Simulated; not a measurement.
# λ, α²F and ρ(T) of Mg-Al-Al-Al-Mg stack of (111) layers

How good a conductor is Mg-Al-Al-Al-Mg stack of (111) layers when only phonons scatter, and how much computing does the answer need?

Calculated with an electronic-structure code; DFT PBEsol, scalar-relativistic, plane waves, PAW; PAW set soft_1.

### 1. Set-up

The cell holds 5 atoms: 2 Mg and 3 Al. Cell: a = 2.864 Å, b = 2.864 Å, c = 20.353 Å, α = 90.0°, β = 90.0°, γ = 120.0°. Vacuum lies along c.

### 2. Quick single point

One cheap point first: pressure, gap and cost.

input.yaml reads:

```yaml
crystal:
  lattice:
    - [2.86378, 0.0, 0.0]
    - [-1.43189, 2.48011, 0.0]
    - [0.0, 0.0, 20.35307]
  atoms:
    - { symbol: Mg, position: [0.0, 0.0, 0.27022945] }
    - { symbol: Al, position: [0.33333333, 0.66666667, 0.38511472] }
    - { symbol: Al, position: [0.66666667, 0.33333333, 0.5] }
    - { symbol: Al, position: [0.0, 0.0, 0.61488528] }
    - { symbol: Mg, position: [0.33333333, 0.66666667, 0.72977055] }
  periodic: [true, true, false]
kpoints:
  mp_grid: { grid: [9, 9, 1] }
hamiltonian:
  xc: pbesol
  pseudopotentials: { kind: paw, paw: { folder: soft_1 }, xc_functional: pbe }
scf:
  occupations: { method: gaussian, width: 0.1 }
output:
  forces: true
  stress: true
  eigenvalues: true
```

Command:

```
$ dft run input.yaml --threads 4 --pin off --max-ram 12288MiB --backend cpu --events-out ev --progress --plain --runs-dir out
```

Numbers of over 12 decimals in the logs are rounded to 6 here.

The program printed:

```text
[the first part of the log is left out]
  E_band       = -972.411355
  E_kinetic    = 208.390589
  E_local      = -68082.872484  (includes V_loc(G=0)·N_el)
  E_nonlocal   = 422.565741
  E_hartree    = 33364.192601
  E_xc         = -164.582978
  E_vxc        = -155.931112  (∫ρ·V_xc dr)
  E_paw        = -1948.938014  (= ΣΔE_a)
  E_vpaw       = -92.977295  (= ΣTr[D̂ρ^β])
  E_aug_tail   = -0.000259  (compensation charges beyond the density's cutoff)
  E_ewald      = 30804.281729
  E_core_change = 0.175142  (= ΣΔE_core)
  E_smearing   = -0.011109  (= −TS)
  E_closure    = 0.000000  (closes the sum)
  Σ components = -5396.799042   (vs F -5396.799042, Δ=0.00e0)
--- Forces (eV/Å), atoms counted from 1 ---
  atom   1  Mg    -0.00000000    -0.00000000    -0.47156735
  atom   2  Al     0.00000000     0.00000000     0.59850082
  atom   3  Al     0.00000000     0.00000000     0.00000000
  atom   4  Al    -0.00000000    -0.00000000    -0.59850082
  atom   5  Mg     0.00000000     0.00000000     0.47156735
  max |Σ_I F_I| component: 8.67e-18 eV/Å
--- 2D stress c σ (N/m, compression-positive) ---
        6.599775       0.000000       0.000000
       -0.000000       6.599775       0.000000
        0.000000       0.000000       0.000000
  P = ½ c Tr σ = 6.5998 N/m
--- Band table (eV; the first three rows and the last of 12) ---
  k-point 0: bands = ["-79.2663", "-79.2663", "-46.2259", "-46.2259", "-46.1609", "-46.1609", "-46.1609", "-46.1609", "-14.5076", "-13.3329", "-11.6198", "-9.8045", "-8.1546", "-6.5191", "-4.2603", "-2.1411", "-0.7564 (-0.7583°)", "-0.0240 (-0.0884°)", "0.4480", "1.0174"]
  k-point 1: bands = ["-79.2652", "-79.2652", "-46.2246", "-46.2246", "-46.1706", "-46.1706", "-46.1633", "-46.1633", "-14.2116", "-13.0380", "-11.3258", "-9.5125", "-7.8595", "-6.2391", "-3.9870", "-1.8673", "-0.4707 (-0.4725°)", "0.2656 (0.2052°)", "0.7389", "1.3021"]
  k-point 2: bands = ["-79.2625", "-79.2625", "-46.2212", "-46.2212", "-46.1951", "-46.1951", "-46.1691", "-46.1691", "-13.3274", "-12.1576", "-10.4498", "-8.6445", "-6.9871", "-5.4037", "-3.1930", "-1.2221", "-0.3909 (-0.3909°)", "0.4105 (0.4095°)", "0.5692", "1.1659"]
  k-point 11: bands = ["-79.2559", "-79.2559", "-46.2185", "-46.2185", "-46.2182", "-46.2182", "-46.2131", "-46.2131", "-6.7516", "-6.7516", "-6.7390", "-5.9475", "-5.4663", "-5.4663", "-4.3123", "-4.3123", "-3.6431", "-2.6157", "-1.6659", "-1.6659"]
  ° read free of the cell's end (the report's vacuum.weakly_bound_levels)
```

Run time: 1.6 s. Hardware: 4 threads of Arm Neoverse V1, shared host; peak memory 0.56 GiB.

This step gave:

| Property | Result |
| --- | --- |
| metallic on mesh | yes |
| gap on the k-mesh | 0 eV |

### 3. Relaxing cell and atoms

Lattice constant and positions set the bands and the force constants, so the cell is relaxed first.

input.yaml, as its differences from that of step 2:

```diff
@@ -13,3 +13,3 @@
 kpoints:
-  mp_grid: { grid: [9, 9, 1] }
+  mp_grid: { grid: [12, 12, 1] }
 hamiltonian:
@@ -23 +23,6 @@
   eigenvalues: true
+relax:
+  adjacent_minimum: "off"
+  f_tol: 0.005
+  max_steps: 80
+  cell: { stress_2d_tol: 0.02 }
```

The program printed:

```text
Warning: crystal.periodic: the lattice vector that does not repeat stood 0.000° off the slab's normal, 20.353 Å along it as the deck builds it. The run solves the slab on a vector along the normal, 42.506 Å long, with every atom where it was (on the deck's vector they left 11.00 Å outside them, and the widest stretch free of ions among them is 2.34 Å). A fractional position that the run reports is one of the run's ce [...]
crystal.periodic: the lattice vector that does not repeat stood 0.000° off the slab's normal, 20.353 Å along it as the deck builds it. The run solves the slab on a vector along the normal, 42.506 Å long, with every atom where it was (on the deck's vector they left 11.00 Å outside them, and the widest stretch free of ions among them is 2.34 Å). A fractional position that the run reports is one of the run's cell, which [...]
[...]
Crystal: 5 atoms, lattice volume = 301.899 Å³
Basis set: ecut = 420 eV, 5927 PW (Γ), exchange–correlation on 40×40×576 points (8 copies of the dense FFT grid, shifted against one another)
Bands: 20, of which v1, the nominal top of the filled ones, is band 15 counted from 1 (14 counted from 0)
Symmetry: 12 space group operations
[...]
k-points: 19 of 144
[...]
SCF iter   1: F=—  HF=-5398.009781 eV  |F-HF|=—  |Δ(HF+E_count)|=         —  Δρ=1.53e-2  dr2=1.37e1  ethr=3.10e-3  ⟨swp⟩=14.3  Hψ=3398  notcnv=0
[...]
SCF iter   9: F=-5396.803211 eV  HF=-5396.803211 eV  |F-HF|=5.44e-10  |Δ(HF+E_count)|=   2.77e-8  Δρ=4.23e-7  dr2=7.55e-9  ethr=3.45e-10  ⟨swp⟩=16.2  Hψ=2434  notcnv=0
SCF 1 converged in 9 iterations: F = -5396.803211 eV  dr2 = 7.55e-9
[...]
relax step   1: F+E_penalty+E_count = -5396.80321132 eV  Δ(F+E_penalty+E_count) = +0.000e0 eV  max|allowed force component| = 6.463e-1 eV/Å  Δτ_max = 0.0000 Å  P = +7.166 N/m  Ω = 301.899 Å³  fix = [c, alpha, beta]  reactions: c +0.000 N/m  (9 SCF iters, dr2 threshold 1.00e-7 eV, accepted)
Crystal: 5 atoms, lattice volume = 319.644 Å³
Basis set: ecut = 420 eV, 6131 PW (Γ), exchange–correlation on 40×40×576 points (8 copies of the dense FFT grid, shifted against one another)
[...]
iter 1 solved again at ethr=7.03e-4 eV; its pass at ethr=3.10e-3 eV (dr2=2.04e-1 eV) is discarded
[...]
SCF iter   7: F=-5396.975987 eV  HF=-5396.975987 eV  |F-HF|=4.77e-9  |Δ(HF+E_count)|=   2.86e-9  Δρ=3.67e-7  dr2=3.73e-10  ethr=5.45e-11  ⟨swp⟩=2.8  Hψ=1222  notcnv=0
SCF 2 converged in 7 iterations: F = -5396.975987 eV  dr2 = 3.73e-10
relax step   2: F+E_penalty+E_count = -5396.97598708 eV  Δ(F+E_penalty+E_count) = -1.728e-1 eV  max|allowed force component| = 2.604e-1 eV/Å  Δτ_max = 0.1343 Å  P = +0.835 N/m  Ω = 319.644 Å³  energy of the carried Pulay correction = -6.109e-4 eV  fix = [c, alpha, beta]  reactions: c +0.000 N/m  (7 SCF iters, dr2 threshold 5.00e-7 eV, accepted)
Crystal: 5 atoms, lattice volume = 322.091 Å³
Basis set: ecut = 420 eV, 6167 PW (Γ), exchange–correlation on 40×40×576 points (8 copies of the dense FFT grid, shifted against one another)
[...]
SCF iter   6: F=-5396.990330 eV  HF=-5396.990330 eV  |F-HF|=1.51e-9  |Δ(HF+E_count)|=   1.91e-9  Δρ=8.62e-7  dr2=8.19e-9  ethr=3.25e-10  ⟨swp⟩=2.6  Hψ=1333  notcnv=0
SCF 3 converged in 6 iterations: F = -5396.990330 eV  dr2 = 8.19e-9
relax step   3: F+E_penalty+E_count = -5396.99032982 eV  Δ(F+E_penalty+E_count) = -1.434e-2 eV  max|allowed force component| = 4.266e-2 eV/Å  Δτ_max = 0.0356 Å  P = +0.125 N/m  Ω = 322.091 Å³  energy of the carried Pulay correction = -6.925e-4 eV  fix = [c, alpha, beta]  reactions: c +0.000 N/m  (6 SCF iters, dr2 threshold 5.00e-7 eV, accepted)
[...]
relax step   4: F+E_penalty+E_count = -5396.99285831 eV  Δ(F+E_penalty+E_count) = -2.528e-3 eV  max|allowed force component| = 1.645e-2 eV/Å  Δτ_max = 0.0366 Å  P = +0.065 N/m  Ω = 323.578 Å³  energy of the carried Pulay correction = -7.417e-4 eV  fix = [c, alpha, beta]  reactions: c +0.000 N/m  (7 SCF iters, dr2 threshold 1.14e-7 eV, accepted)
[...]
relax step   5: F+E_penalty+E_count = -5396.99335959 eV  Δ(F+E_penalty+E_count) = -5.013e-4 eV  max|allowed force component| = 3.492e-3 eV/Å  Δτ_max = 0.0259 Å  P = -0.086 N/m  Ω = 324.928 Å³  energy of the carried Pulay correction = -7.862e-4 eV  fix = [c, alpha, beta]  reactions: c -0.000 N/m  (7 SCF iters, dr2 threshold 1.69e-8 eV, accepted)
[...]
relax step   6: F+E_penalty+E_count = -5396.99339949 eV  Δ(F+E_penalty+E_count) = -3.990e-5 eV  max|allowed force component| = 6.016e-4 eV/Å  Δτ_max = 0.0031 Å  P = -0.019 N/m  Ω = 324.607 Å³  energy of the carried Pulay correction = -7.756e-4 eV  fix = [c, alpha, beta]  reactions: c -0.000 N/m  (6 SCF iters, dr2 threshold 4.89e-9 eV, accepted)
[...]
SCF iter   7: F=-5396.994649 eV  HF=-5396.994649 eV  |F-HF|=5.00e-11  |Δ(HF+E_count)|=  6.43e-10  Δρ=8.29e-9  dr2=5.03e-13  ethr=1.00e-12  ⟨swp⟩=13.1  Hψ=2495  notcnv=0
SCF 7 converged in 7 iterations: F = -5396.994649 eV  dr2 = 5.03e-13
relax step   7: F+E_penalty+E_count = -5396.99464873 eV  Δ(F+E_penalty+E_count) = -1.249e-3 eV  max|allowed force component| = 6.162e-4 eV/Å  Δτ_max = 0.0000 Å  P = +0.012 N/m  Ω = 324.607 Å³  fix = [c, alpha, beta]  reactions: c +0.000 N/m  stress off target by 1.23e-2 N/m on what of the cell is left free  SCF on the basis re-selected at this cell (its energy is not comparable with the rows above)  (7 SCF iters)
basis re-selected at this cell: Δ(F+E_penalty+E_count) = -1.249e-3 eV, ΔP = +0.032 N/m vs the last step (what re-selecting the basis moved, of the pressure what is left beyond the Pulay correction that the steps carried, after the strain that the cell walked since its last selection, with what the two solves' SCF thresholds leave and, on support functions, any second-order correction that the steps lacked; it is no m [...]
SCF converged after 7 iterations
Free energy (F): -5396.994649 eV
[...]
Internal energy: -5396.984236 eV  (E = F + TS)
E sigma→0 (E₀):  -5396.989442 eV
Entropy (-TS):   -0.010413 eV (-2.083 meV/atom)
Fermi energy:    -3.610864 eV
[...]
--- Forces (eV/Å), atoms counted from 1 ---
  atom   1  Mg     0.00000000     0.00000000     0.00061622
  atom   2  Al     0.00000000    -0.00000000    -0.00003121
  atom   3  Al    -0.00000000    -0.00000000     0.00000000
  atom   4  Al     0.00000000     0.00000000     0.00003121
  atom   5  Mg    -0.00000000     0.00000000    -0.00061622
  max |Σ_I F_I| component: 9.25e-18 eV/Å
--- 2D stress c σ (N/m, compression-positive) ---
        0.012258       0.000000      -0.000000
       -0.000000       0.012258      -0.000000
       -0.000000      -0.000000       0.000000
  P = ½ c Tr σ = 0.0123 N/m
--- Band table (eV; the first three rows and the last of 19) ---
  k-point 0: bands = [... 11 lower, -9.2836, -7.6296, -6.0429, -3.6615, -1.7859 (-1.7859°), -0.5147 (-0.5195°), 0.1010 (-0.0173°), 0.5657, ... 1 higher]
  k-point 1: bands = [... 11 lower, -9.1302, -7.4748, -5.8966, -3.5172, -1.6403 (-1.6403°), -0.3646 (-0.3692°), 0.2535 (0.1386°), 0.7175, ... 1 higher]
  k-point 2: bands = [... 11 lower, -8.6720, -7.0134, -5.4587, -3.0916, -1.2232 (-1.2232°), 0.0458 (0.0426°), 0.6010, 0.8594, ... 1 higher]
  k-point 18: bands = [... 11 lower, -5.7786, -5.3238, -5.3238, -4.0305, -4.0305, -3.4169, -2.5259, -1.6113, ... 1 higher]
  ° read free of the cell's end (the report's vacuum.weakly_bound_levels)
--- Relaxed structure (6 steps of the walk, 6 accepted, 1 SCFs on fresh bases) ---
  F+E_penalty+E_count = -5396.99464873 eV   max|allowed force component| = 6.162e-4 eV/Å   (the final SCF, on the basis selected at the relaxed cell)
  cell:  # Å, volume = 324.6069 Å³
    - [2.969530, 0.0, 0]
    - [-1.484765, 2.571688, 0]
    - [0, 0, 42.506144352354]
  atoms:
    - { symbol: Mg, position: [3.138744317788929e-18, -1.1102230308290108e-17, 0.129555] }
    - { symbol: Al, position: [0.333333, 0.666667, 0.187250] }
    - { symbol: Al, position: [0.666667, 0.333333, 0.239413] }
    - { symbol: Al, position: [-1.6718240369526465e-19, -1.1102230308290118e-17, 0.291576] }
    - { symbol: Mg, position: [0.333333, 0.666667, 0.349271] }
```

Elapsed: 17 s, on 4 threads; peak memory 0.63 GiB.

Step by step:

| step | energy less that of the first step (eV) | largest force component (eV/Å) | volume (Å³) |
| --- | --- | --- | --- |
| 1 | 0.0000 | 0.6463 | 301.90 |
| 2 | -0.1728 | 0.2604 | 319.64 |
| 3 | -0.1871 | 0.0427 | 322.09 |
| 4 | -0.1896 | 0.0164 | 323.58 |
| 5 | -0.1901 | 0.0035 | 324.93 |
| 6 | -0.1902 | 0.0006 | 324.61 |
| 7* | -0.1914 | 0.0006 | 324.61 |

Relaxation steps marked * repeat the geometry before them on a plane-wave basis chosen anew for their cell, so energy and pressure can jump there.

Forces are held to the 12 operations that the run works with; a distortion that breaks them can't arise in this run.

| cell as run | before | after | change |
| --- | --- | --- | --- |
| a (Å) | 2.864 | 2.970 | +3.7 % |
| b (Å) | 2.864 | 2.970 | +3.7 % |

The atoms that moved most (Å, along periodic axes as changes of fractional coordinates times the final cell, across vacuum about the mean position):

| atom | dx | dy | dz | length |
| --- | --- | --- | --- | --- |
| Al4 | 0.000 | 0.000 | -0.121 | 0.121 |
| Al2 | 0.000 | 0.000 | 0.121 | 0.121 |
| Mg5 | 0.000 | 0.000 | -0.007 | 0.007 |
| Mg1 | 0.000 | 0.000 | 0.007 | 0.007 |

The relaxed structure:

```cif
data_structure
_symmetry_space_group_name_H-M 'P 1'
_symmetry_Int_Tables_number 1
_cell_length_a 2.9695
_cell_length_b 2.9695
_cell_length_c 42.5061
_cell_angle_alpha 90.000
_cell_angle_beta 90.000
_cell_angle_gamma 120.000
_cell_volume 324.61
loop_
_atom_site_label
_atom_site_type_symbol
_atom_site_fract_x
_atom_site_fract_y
_atom_site_fract_z
_atom_site_occupancy
Mg1 Mg 0.00000 0.00000 0.12956 1
Al2 Al 0.33333 0.66667 0.18725 1
Al3 Al 0.66667 0.33333 0.23941 1
Al4 Al 0.00000 0.00000 0.29158 1
Mg5 Mg 0.33333 0.66667 0.34927 1
```

The relaxation ends with a largest force component of 6.2e-4 eV/Å.

### 4. Tight relaxation

Phonons are second derivatives about the minimum, so the remaining forces must be small: the thresholds are tightened.

input.yaml, the sections that differ from step 3:

```yaml
crystal:
  lattice:
    - [2.9695299785, 0.0, 0.0]
    - [-1.4847649892, 2.5716883987, 0.0]
    - [0.0, 0.0, 42.5061443524]
  atoms:
    - { symbol: Mg, position: [0.0, 0.0, 0.1295551962] }
    - { symbol: Al, position: [0.3333333333, 0.6666666667, 0.1872502643] }
    - { symbol: Al, position: [0.6666666667, 0.3333333333, 0.2394132697] }
    - { symbol: Al, position: [0.0, 0.0, 0.291576275] }
    - { symbol: Mg, position: [0.3333333333, 0.6666666667, 0.3492713431] }
  periodic: [true, true, false]
scf:
  occupations: { method: methfessel_paxton, width: 0.2 }
relax:
  adjacent_minimum: "off"
  f_tol: 0.001
  max_steps: 60
  cell: { stress_2d_tol: 0.002 }
# kpoints, hamiltonian, output: as in step 3
```

The program printed:

```text
[the first part of the log is left out]
  E_smearing   = -0.002037  (= −TS)
  E_closure    = -0.000000  (closes the sum)
  Σ components = -5396.990378   (vs F -5396.990378, Δ=0.00e0)
--- Forces (eV/Å), atoms counted from 1 ---
  atom   1  Mg     0.00000000     0.00000000    -0.00004379
  atom   2  Al     0.00000000    -0.00000000     0.00001593
  atom   3  Al     0.00000000    -0.00000000     0.00000000
  atom   4  Al    -0.00000000     0.00000000    -0.00001593
  atom   5  Mg    -0.00000000    -0.00000000     0.00004379
[...]
° read free of the cell's end (the report's vacuum.weakly_bound_levels)
--- Relaxed structure (4 steps of the walk, 4 accepted, 1 SCFs on fresh bases) ---
[...]
cell:  # Å, volume = 324.3788 Å³
    - [2.968486, -2.8857250926418398e-11, 0]
    - [-1.484243, 2.570785, 0]
    - [0, 0, 42.5061443524]
  atoms:
    - { symbol: Mg, position: [-1.9097314182581875e-18, -4.705880108746669e-17, 0.129443] }
    - { symbol: Al, position: [0.333333, 0.666667, 0.187201] }
    - { symbol: Al, position: [0.666667, 0.333333, 0.239413] }
[...]
- { symbol: Mg, position: [0.333333, 0.666667, 0.349383] }
[key lines of the parts left out:]
P = ½ c Tr σ = 0.0005 N/m
```

Elapsed: 16 s, on 4 threads; peak memory 0.63 GiB.

Little changed from the start: no atom moved by 0.005 Å and no cell edge by 0.1 %.

(Continued in part 2 of 3.)

[Logs are printed without paths, hosts, clocks, repeated set-up lines and the standing remarks that a program may print on its own settings, such as how far it seeks lower states.]

[Hosts, paths, dates, database ids (printed as entryN), source tags and the programs' standing remarks are cut or masked in the printed files.]
